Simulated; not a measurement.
# I on Pd(111): change of the work function, part 2 of 5

Wanted: Δφ(θ) for I/Pd(111), starting from the hcp site.

Plane-wave DFT, PBE, built-in PAW.

So far, work function, upper face (eV): step 2 (the clean slab) 5.27.

### Step 3. Adsorbate added, k-mesh 6×6×1, coverage 0.25 ML

System of this step: Pd16I (I/Pd(111)). The cell holds 17 atoms: 16 Pd and 1 I. Cell: a = 5.501 Å, b = 5.501 Å, c = 27.293 Å, α = 90.0°, β = 90.0°, γ = 60.0°. Vacuum lies along c.

The clean slab as it ended is repeated in the plane and the adsorbate is set on one face; the cell's size fixes the coverage, and the k-mesh shrinks with it to keep the sampling density about even. Adsorbate and upper layers relax, since the dipole depends on the height.

Input file input.yaml:

```yaml
crystal:
  lattice:
    - [5.5012907577, 0.0, 0.0]
    - [2.7506453788, 4.7642575497, 0.0]
    - [0.0, 0.0, 27.2928129312]
  atoms:
    - { symbol: Pd, position: [0.0, 0.0, 0.3297571424] }
    - { symbol: Pd, position: [0.1666666667, 0.1666666667, 0.4120459322] }
    - { symbol: Pd, position: [0.3333333333, 0.3333333333, 0.4960970795] }
    - { symbol: Pd, position: [0.0, 0.0, 0.5805052188] }
    - { symbol: Pd, position: [0.0, 0.5, 0.3297571424] }
    - { symbol: Pd, position: [0.1666666667, 0.6666666667, 0.4120459322] }
    - { symbol: Pd, position: [0.3333333333, 0.8333333333, 0.4960970795] }
    - { symbol: Pd, position: [0.0, 0.5, 0.5805052188] }
    - { symbol: Pd, position: [0.5, 0.0, 0.3297571424] }
    - { symbol: Pd, position: [0.6666666667, 0.1666666667, 0.4120459322] }
    - { symbol: Pd, position: [0.8333333333, 0.3333333333, 0.4960970795] }
    - { symbol: Pd, position: [0.5, 0.0, 0.5805052188] }
    - { symbol: Pd, position: [0.5, 0.5, 0.3297571424] }
    - { symbol: Pd, position: [0.6666666667, 0.6666666667, 0.4120459322] }
    - { symbol: Pd, position: [0.8333333333, 0.8333333333, 0.4960970795] }
    - { symbol: Pd, position: [0.5, 0.5, 0.5805052188] }
    - { symbol: I, position: [0.3333333333, 0.3333333333, 0.6702428576] }
kpoints:
  mp_grid: { grid: [6, 6, 1] }
hamiltonian:
  xc: pbe
scf:
  occupations: { method: fermi_dirac, width: 0.1 }
  convergence: { dr2_threshold: 1.0e-08 }
efield:
  axis: 3
  dipole_correction: true
  ramp_position: 0.97
  ramp_width: 0.06
relax:
  f_tol: 0.02
  max_steps: 60
  constraints: [{ sites: [0, 1, 4, 5, 8, 9, 12, 13] }]
output:
  bader: true
  dos: { projected: true, e_range: [-8, 4] }
  write_potential: true
  write_density: true
  volumetric_format: npy
  elf: true
```

On the command line:

```
dft run input.yaml --threads 4 --pin off --max-ram 12288MiB --backend cpu --events-out ev --progress --plain --runs-dir out
```

Numbers of over 12 decimals in the logs are rounded to 6 here.

The program printed:

```text
[...]
Crystal: 17 atoms, lattice volume = 715.333 Å³
Basis set: ecut = 420 eV, 13981 PW (Γ), exchange–correlation on 80×80×384 points (8 copies of the dense FFT grid, shifted against one another)
Bands: 183, of which v1, the nominal top of the filled ones, is band 153 counted from 1 (152 counted from 0)
Symmetry: 6 space group operations
[...]
k-points: 7 of 36 (time reversal used)
[...]
SCF iter   1: F=—  HF=-119076.039353 eV  |F-HF|=—  |Δ(HF+E_count)|=         —  Δρ=1.09e-2  dr2=7.31e0  ethr=1.77e-3  p=0.037 e·Å  D=9.26e-3 V/Å  ΔV_dip=-0.25 eV  dr2_dipole=8.71e-1  V_vac-E_F(+/−)=4.69/4.94 eV  ⟨swp⟩=7.4  Hψ=5572  notcnv=0  defer=53
[...]
SCF iter  14: F=-119075.892981 eV  HF=-119075.892981 eV  |F-HF|=1.16e-8  |Δ(HF+E_count)|=   1.60e-8  Δρ=2.87e-7  dr2=1.21e-9  ethr=3.28e-12  p=0.009 e·Å  D=2.18e-3 V/Å  ΔV_dip=-0.06 eV  dr2_dipole=2.25e-12  V_vac-E_F(+/−)=5.18/5.23 eV  ⟨swp⟩=16.1  Hψ=9446  notcnv=0
SCF 1 converged in 14 iterations: F = -119075.892981 eV  dr2 = 1.21e-9
[...]
relax step   1: F+E_penalty+E_count = -119075.89298054 eV  Δ(F+E_penalty+E_count) = +0.000e0 eV  max|allowed force component| = 1.218e0 eV/Å  Δτ_max = 0.0000 Å  (14 SCF iters, accepted)
[...]
SCF iter  13: F=-119076.083273 eV  HF=-119076.083273 eV  |F-HF|=5.72e-9  |Δ(HF+E_count)|=   2.32e-8  Δρ=5.95e-7  dr2=5.01e-9  ethr=3.28e-12  p=0.061 e·Å  D=1.54e-2 V/Å  ΔV_dip=-0.42 eV  dr2_dipole=4.08e-11  V_vac-E_F(+/−)=4.81/5.23 eV  ⟨swp⟩=14.1  Hψ=8534  notcnv=0
SCF 2 converged in 13 iterations: F = -119076.083273 eV  dr2 = 5.01e-9
relax step   2: F+E_penalty+E_count = -119076.08327295 eV  Δ(F+E_penalty+E_count) = -1.903e-1 eV  max|allowed force component| = 4.361e-1 eV/Å  Δτ_max = 0.1903 Å  (13 SCF iters, accepted)
SCF iter   1: F=—  HF=-119076.111986 eV  |F-HF|=—  |Δ(HF+E_count)|=         —  Δρ=3.85e-3  dr2=8.65e-1  ethr=2.66e-3  p=0.061 e·Å  D=1.54e-2 V/Å  ΔV_dip=-0.42 eV  dr2_dipole=3.68e-1  V_vac-E_F(+/−)=4.79/5.21 eV  ⟨swp⟩=4.3  Hψ=2625  notcnv=0  defer=105
[...]
SCF iter  13: F=-119076.091994 eV  HF=-119076.091994 eV  |F-HF|=6.69e-9  |Δ(HF+E_count)|=   2.77e-8  Δρ=5.66e-7  dr2=5.57e-9  ethr=3.28e-12  p=0.087 e·Å  D=2.20e-2 V/Å  ΔV_dip=-0.60 eV  dr2_dipole=1.59e-10  V_vac-E_F(+/−)=4.62/5.22 eV  ⟨swp⟩=14.3  Hψ=8497  notcnv=0
SCF 3 converged in 13 iterations: F = -119076.091994 eV  dr2 = 5.57e-9
relax step   3: F+E_penalty+E_count = -119076.09199437 eV  Δ(F+E_penalty+E_count) = -8.721e-3 eV  max|allowed force component| = 3.527e-1 eV/Å  Δτ_max = 0.1234 Å  (13 SCF iters, accepted)
[...]
relax step   4: F+E_penalty+E_count = -119076.10054384 eV  Δ(F+E_penalty+E_count) = -8.549e-3 eV  max|allowed force component| = 2.657e-2 eV/Å  Δτ_max = 0.0531 Å  (11 SCF iters, accepted)
SCF iter   1: F=—  HF=-119076.099663 eV  |F-HF|=—  |Δ(HF+E_count)|=         —  Δρ=1.09e-4  dr2=4.22e-4  ethr=1.57e-6  p=0.077 e·Å  D=1.94e-2 V/Å  ΔV_dip=-0.53 eV  dr2_dipole=1.70e-4  V_vac-E_F(+/−)=4.70/5.22 eV  ⟨swp⟩=2.0  Hψ=2110  notcnv=0  defer=10
[...]
SCF iter   8: F=-119076.100625 eV  HF=-119076.100625 eV  |F-HF|=3.25e-8  |Δ(HF+E_count)|=   1.49e-7  Δρ=6.62e-7  dr2=6.01e-9  ethr=3.28e-12  p=0.077 e·Å  D=1.95e-2 V/Å  ΔV_dip=-0.53 eV  dr2_dipole=1.43e-10  V_vac-E_F(+/−)=4.69/5.22 eV  ⟨swp⟩=11.3  Hψ=8636  notcnv=0
SCF 5 converged in 8 iterations: F = -119076.100625 eV  dr2 = 6.01e-9
relax step   5: F+E_penalty+E_count = -119076.10062512 eV  Δ(F+E_penalty+E_count) = -8.128e-5 eV  max|allowed force component| = 6.470e-4 eV/Å  Δτ_max = 0.0027 Å  (8 SCF iters, accepted)
NSCF: frozen V_eff on 7 k-points
[...]
WARN: The output density's exchange-correlation potential varies sharply where the density is thin. Do not read a vacuum level from v_tot or v_xc, or from such a field of the output density. On a cell that repeats whose density bears no net charge and no dipole along the vacuum's axis use v_es (v_loc + v_h of the components); under efield.dipole_correction with no amplitude use v_es + v_field, which holds any externa [...]
SCF converged after 8 iterations
Free energy (F): -119076.100625 eV
[...]
Internal energy: -119075.015991 eV  (E = F + TS)
E sigma→0 (E₀):  -119075.558308 eV
Entropy (-TS):   -1.084634 eV (-63.802 meV/atom)
Fermi energy:    3.851078 eV
Dipole field:    D = 0.019524 V/Å  (p = 0.077181 e·Å, saw-weighted, corrected)
Work function:   Φ+ = 4.6918 eV   Φ− = 5.2247 eV
[...]
--- Forces (eV/Å), atoms counted from 1 ---
  atom   1  Pd    -0.00000000    -0.00000000    -0.32428265
  atom   2  Pd    -0.05897930    -0.03405172     0.28479833
  atom   3  Pd    -0.00000000    -0.00000000     0.00062883
  atom   4  Pd     0.00000000     0.00000000     0.00015366
  atom   5  Pd    -0.01490618     0.00860609    -0.32280151
  atom   6  Pd    -0.00000000     0.06810343     0.28479833
  atom   7  Pd     0.00026130    -0.00015086     0.00007884
  atom   8  Pd     0.00056031    -0.00032349    -0.00049435
  atom   9  Pd     0.00000000    -0.01721217    -0.32280151
  atom  10  Pd     0.05897930    -0.03405172     0.28479833
  atom  11  Pd    -0.00000000     0.00030172     0.00007884
  atom  12  Pd    -0.00000000     0.00064699    -0.00049435
  atom  13  Pd     0.01490618     0.00860609    -0.32280151
  atom  14  Pd     0.00000000     0.00000000     0.43876368
  atom  15  Pd    -0.00026130    -0.00015086     0.00007884
  atom  16  Pd    -0.00056031    -0.00032349    -0.00049435
  atom  17  I      0.00000000     0.00000000     0.00002751
  max |Σ_I F_I| component: 3.50e-5 eV/Å
--- Band table (eV; the first three rows and the last of 7) ---
  k-point 0: bands = [... 149 lower, 3.9927, 4.0331, 4.0985, 4.0985, 4.1851, 4.1851, 4.1882, 4.6560, ... 26 higher]
  k-point 1: bands = [... 149 lower, 3.8653, 3.8674, 3.8934, 3.9160, 3.9952, 4.0294, 4.0433, 4.6152, ... 26 higher]
  k-point 2: bands = [... 149 lower, 3.6607, 3.7338, 3.7799, 3.7862, 3.8309, 3.9777, 4.0163, 4.0212, ... 26 higher]
  k-point 6: bands = [... 149 lower, 3.5922, 3.6014, 3.6054, 3.6124, 3.6571, 3.6591, 3.6636, 3.8564, ... 26 higher]
--- Relaxed structure (5 steps of the walk, 5 accepted, 0 SCFs on fresh bases) ---
  F+E_penalty+E_count = -119076.10062512 eV   max|allowed force component| = 6.470e-4 eV/Å
  atoms:
    - { symbol: Pd, position: [1.3061447348317429e-17, 1.3061447348317427e-17, 0.329757] }
    - { symbol: Pd, position: [0.166667, 0.166667, 0.412046] }
    - { symbol: Pd, position: [0.333333, 0.333333, 0.495756] }
    - { symbol: Pd, position: [1.2915055634677649e-17, 1.2915055634676316e-17, 0.579815] }
    - { symbol: Pd, position: [0.0, 0.500000, 0.329757] }
    - { symbol: Pd, position: [0.166667, 0.666667, 0.412046] }
    - { symbol: Pd, position: [0.334541, 0.832730, 0.496349] }
    - { symbol: Pd, position: [-0.00430986, 0.502155, 0.581572] }
    - { symbol: Pd, position: [0.500000, 1.3061447348721322e-17, 0.329757] }
    - { symbol: Pd, position: [0.666667, 0.166667, 0.412046] }
    - { symbol: Pd, position: [0.832730, 0.334541, 0.496349] }
    - { symbol: Pd, position: [0.502155, -0.00430986, 0.581572] }
    - { symbol: Pd, position: [0.500000, 0.500000, 0.329757] }
    - { symbol: Pd, position: [0.666667, 0.666667, 0.412046] }
    - { symbol: Pd, position: [0.832730, 0.832730, 0.496349] }
    - { symbol: Pd, position: [0.502155, 0.502155, 0.581572] }
    - { symbol: I, position: [0.333333, 0.333333, 0.660596] }
--- Bader charges: 17 sites ---
  site symbol  charge [e]  shift [e]
     0     Pd     -0.0319     0.0000
     1     Pd      0.0285     0.0000
     2     Pd      0.0226     0.0000
     3     Pd      0.0042     0.0000
     4     Pd     -0.0274     0.0000
     5     Pd      0.0285     0.0000
     6     Pd      0.0066     0.0000
     7     Pd     -0.0042     0.0006
     8     Pd     -0.0274     0.0000
     9     Pd      0.0285     0.0000
    10     Pd      0.0066     0.0000
    11     Pd     -0.0042     0.0006
    12     Pd     -0.0274     0.0000
    13     Pd      0.0326     0.0000
    14     Pd      0.0066     0.0000
    15     Pd     -0.0042     0.0006
    16      I     -0.0379     0.0019
  estimated error of the sums over rays = 2.1e-4 e
```

The job ended after 2.9 min (4 threads of Arm Neoverse V1, shared host; peak memory 3.1 GiB).

The steps of the relaxation:

| step | energy less that of the first step (eV) | largest force component (eV/Å) |
| --- | --- | --- |
| 1 | 0.0000 | 1.2177 |
| 2 | -0.1903 | 0.4361 |
| 3 | -0.1990 | 0.3527 |
| 4 | -0.2076 | 0.0266 |
| 5 | -0.2076 | 0.0006 |

The run keeps the 6 symmetry operations that it works with, so distortions that break them were not tested.

The atoms that moved most (Å):

| atom | dx | dy | dz | length |
| --- | --- | --- | --- | --- |
| I17 | 0.000 | 0.000 | -0.263 | 0.263 |
| Pd16 | 0.018 | 0.010 | 0.029 | 0.036 |
| Pd8 | -0.018 | 0.010 | 0.029 | 0.036 |
| Pd12 | 0.000 | -0.021 | 0.029 | 0.036 |
| Pd4 | 0.000 | 0.000 | -0.019 | 0.019 |
| Pd3 | 0.000 | 0.000 | -0.009 | 0.009 |
| Pd11 | 0.000 | 0.006 | 0.007 | 0.009 |
| Pd7 | 0.005 | -0.003 | 0.007 | 0.009 |

The relaxed structure:

```
Pd I
1.0
     5.50129    0.00000    0.00000
     2.75065    4.76426    0.00000
     0.00000    0.00000   27.29281
Pd I
16 1
Direct
  0.00000 0.00000 0.32976
  0.16667 0.16667 0.41205
  0.33333 0.33333 0.49576
  0.00000 0.00000 0.57981
  0.00000 0.50000 0.32976
  0.16667 0.66667 0.41205
  0.33454 0.83273 0.49635
  0.99569 0.50215 0.58157
  0.50000 0.00000 0.32976
  0.66667 0.16667 0.41205
  0.83273 0.33454 0.49635
  0.50215 0.99569 0.58157
  0.50000 0.50000 0.32976
  0.66667 0.66667 0.41205
  0.83273 0.83273 0.49635
  0.50215 0.50215 0.58157
  0.33333 0.33333 0.66060
```

This step gave:

```yaml
energy_at_zero_smearing: -119075.5583 eV
work_function_upper_face: 4.692 eV
work_function_lower_face: 5.225 eV
dipole_along_the_normal: 0.07718 e·Å
step_between_the_vacuum_levels: -0.5329 eV
```

Running mean over 2.246 Å of the planar mean; the ramp of the sawtooth is left out. The electron's electrostatic potential energy less the Fermi level by z:

| z (Å) | electron's electrostatic potential energy less the Fermi level (eV) |
| --- | --- |
| 3.5 | 5.22 |
| 4.0 | 5.22 |
| 4.5 | 5.22 |
| 5.0 | 5.22 |
| 5.5 | 5.21 |
| 6.0 | 5.17 |
| 6.5 | 5.01 |
| 7.0 | 4.36 |
| 7.5 | 1.77 |
| 8.0 | -3.13 |
| 8.5 | -7.05 |
| 9.0 | -8.27 |
| 9.5 | -8.44 |
| 10.0 | -8.49 |
| 10.5 | -8.52 |
| 11.0 | -8.56 |
| 11.5 | -8.51 |
| 12.0 | -8.22 |
| 12.5 | -8.10 |
| 13.0 | -8.34 |
| 13.5 | -8.51 |
| 14.0 | -8.29 |
| 14.5 | -7.87 |
| 15.0 | -7.93 |
| 15.5 | -8.36 |
| 16.0 | -8.47 |
| 16.5 | -7.29 |
| 17.0 | -3.51 |
| 17.5 | 0.160 |
| 18.0 | 1.53 |
| 18.5 | 2.19 |
| 19.0 | 2.94 |
| 19.5 | 3.66 |
| 20.0 | 4.34 |
| 20.5 | 4.61 |
| 21.0 | 4.67 |
| 21.5 | 4.69 |
| 22.0 | 4.69 |
| 22.5 | 4.69 |
| 23.0 | 4.69 |
| 23.5 | 4.69 |
| 24.0 | 4.69 |

The density of states has structure finer than the step of the table below, so its rows give means over 0.25 eV, whole bins alone (the curve runs from -8 to 1.98 eV). Peaks (eV: height): -3.490: 83.3, -3.310: 55.5, -2.500: 55.1, -2.320: 61.5, -1.620: 55.1, -0.210: 62.1, -0.120: 56.4.

Table of density of states by energy, zero at the Fermi level; means over each step:

| energy (eV) | density of states (states/eV a cell) |
| --- | --- |
| -6.75 | 0 |
| -6.50 | 0.735 |
| -6.25 | 0.946 |
| -6.00 | 1.12 |
| -5.75 | 1.60 |
| -5.50 | 2.82 |
| -5.25 | 4.99 |
| -5.00 | 9.39 |
| -4.75 | 23.0 |
| -4.50 | 33.4 |
| -4.25 | 36.1 |
| -4.00 | 30.6 |
| -3.75 | 26.0 |
| -3.50 | 34.5 |
| -3.25 | 27.7 |
| -3.00 | 31.3 |
| -2.75 | 35.9 |
| -2.50 | 40.8 |
| -2.25 | 42.6 |
| -2.00 | 30.7 |
| -1.75 | 32.0 |
| -1.50 | 31.0 |
| -1.25 | 28.4 |
| -1.00 | 35.2 |
| -0.75 | 34.2 |
| -0.50 | 28.9 |
| -0.25 | 45.4 |
| 0.00 | 36.8 |
| 0.25 | 12.1 |
| 0.50 | 2.34 |
| 0.75 | 4.63 |
| 1.00 | 5.01 |
| 1.25 | 3.25 |
| 1.50 | 5.86 |
| 1.75 | 4.52 |

Projected DOS per atom over height of the atomic layer and energy from the Fermi level. Layers: Pd4 Pd4 Pd4 Pd4 I from below.

Values in states/eV, 22 rows by 5 columns, each cell a mean:
```
0.04 0.03 0.04 0.04 0.09
0.07 0.05 0.05 0.06 0.10
0.08 0.09 0.11 0.10 0.16
0.29 0.24 0.24 0.26 0.27
2.18 2.43 2.28 1.88 0.99
2.19 1.80 1.73 1.90 0.61
2.53 1.71 1.75 2.40 0.57
2.05 1.56 1.74 2.01 0.56
2.22 1.26 1.52 2.07 0.65
2.78 2.48 2.47 2.34 0.61
2.02 2.10 2.10 2.00 0.91
1.21 1.42 1.56 1.40 1.28
1.57 1.48 1.65 1.96 1.59
1.60 2.42 1.97 1.64 1.51
0.81 2.22 2.04 1.15 1.09
0.15 0.48 0.51 0.43 1.35
0.02 0.03 0.04 0.10 0.52
0.01 0.01 0.01 0.01 0.07
0.00 0.00 0.00 0.00 0.03
0.00 0.00 0.00 0.00 0.00
0.00 0.00 0.00 0.00 0.00
0.00 0.00 0.00 0.00 0.00
```
Columns: height of the atomic layer (Å) from 9 to 18.0; rows upwards: energy from the Fermi level (eV) from -7.96 to 1.95.

Electrostatic potential energy in the ca plane at fractional y = 0.333, with atoms of Pd and I within 0.2 Å of it. With pseudopotentials it is smooth inside the atoms' cores, unlike the true potential.

Values in eV, 8 rows by 16 columns, each cell a mean:
```
  3   6   3   3 -27 -16   4   3   8   9   9   9   9   9   9   9
  5   7   5   3 -31 -21   5   6   8   9   9   9   9   9   9   9
 -6   4  -8   3  -8  -2   0  -4   7   8   8   9   9   9   9   9
-12   2 -13   2   1   4  -2  -9   2  -2   6   8   9   9   9   9
  3   6   3   3 -27 -16   4   2  -8  -6   0   8   9   9   9   9
  5   7   5   2 -32 -21   5   4  -8   1  -2   8   9   9   9   9
 -6   4  -8   3  -8  -2   1  -4  -3  -9   4   8   9   9   9   9
-12   2 -13   2   1   4  -3  -9   6   6   8   9   9   9   9   9
```
Columns run along c (16.0 Å, from fractional 0.33 to 0.91 of the cell; values clipped at the 3rd and 97th percentile), rows up along a (5.5 Å). Atoms in or near the plane, at fractional coordinates: Pd at (0.50, 0.33), Pd at (0.50, 0.83), I at (0.66, 0.33).

Valence density in the ca plane at fractional y = 0.333, with atoms of Pd and I within 0.2 Å of it. It is the smooth field of the valence electrons, not physical close to the nuclei.

Ten steps, logarithmic in the rise over the least value, from '0' (0 e/Å³) to '9' (17 e/Å³), each cell a mean:
```
32211222212467632223211000000000000000000000
11111111113689852112110000000000000000000000
11111111113699852111110000000000000000000000
22111122212578742122210000000000000000000000
33211233222355421233321000000000000000000000
54322355321122211245431111100000000000000000
55322355321122211245432222210000000000000000
33211233222355421233322334431000000000000000
22111122213588742122222478742100000000000000
11111111113799852111123589853100000000000000
11111122113689852111122489852100000000000000
22211233222467531122222356532100000000000000
44322344321233221234322233321000000000000000
55322355321122211245431111110000000000000000
44322344321233221234421100000000000000000000
```
Columns run along c (16.0 Å, from fractional 0.33 to 0.91 of the cell), rows up along a (5.5 Å). Atoms in or near the plane, at fractional coordinates: Pd at (0.50, 0.33), Pd at (0.50, 0.83), I at (0.66, 0.33).

ELF in the ca plane at fractional y = 0.333, with atoms of Pd and I within 0.2 Å of it. It is the smooth field of the valence electrons, not physical close to the nuclei.

Ten even steps from '0' (0.00) to '9' (0.77), each cell a mean:
```
32222222222466532223322111111000000000000000
22222222223665652222221100000000000000000000
22222222223654652222221100000000000000000000
22222222222566642222221100000000000000000000
33222233322345422233322123432100000000000000
54322355422222222245432357886420000000000000
54322355422222222245433689999631000000000000
33222233222345422233325777899852000000000000
22222222223566642222236653589962000000000000
22222222223654652222246634379962000000000000
22222222223665642222236643489962000000000000
32222233222466532222225766799852000000000000
44322344322233322234423788999741000000000000
55322355422222222245432479997521000000000000
44322344322233322234432235664210000000000000
```
Columns run along c (16.0 Å, from fractional 0.33 to 0.91 of the cell), rows up along a (5.5 Å). Atoms in or near the plane, at fractional coordinates: Pd at (0.50, 0.33), Pd at (0.50, 0.83), I at (0.66, 0.33).

The relaxation took 5 steps and lowered the energy by 0.21 eV; the largest force on the free atoms ends at 6.5e-4 eV/Å.

By hand: a sheet of dipoles makes a step −p/(ε₀A) in the electron's potential. With e/ε₀ = 180.95 V·Å, p = 0.07718 e·Å and A = 26.21 Å², that is −180.95 × (0.07718) / 26.21 = -0.533 eV, and the two vacuum levels of the run differ by -0.533 eV.

The covered face has 4.69 eV, -0.58 eV against the clean one; the bare back face has moved by -0.02 eV, a measure of how thin the slab is.

[end of part 2 of 5]

[Logs are printed without paths, hosts, clocks, repeated set-up lines and the standing remarks that a program may print on its own settings, such as how far it seeks lower states.]

[Hosts, paths, dates, database ids (printed as entryN), source tags and the programs' standing remarks are cut or masked in the printed files.]

[Maps of the electrostatic potential energy from the program leave out the sawtooth potential of an applied field or a dipole correction, so their vacuum need not be flat; planar profiles and work functions include it.]

[The density of states shown here was stored with 400 of the rows of the run's finer table, so its peaks can read low, often by over a quarter, or be missed, and its means over a window can be off by a tenth or more.]
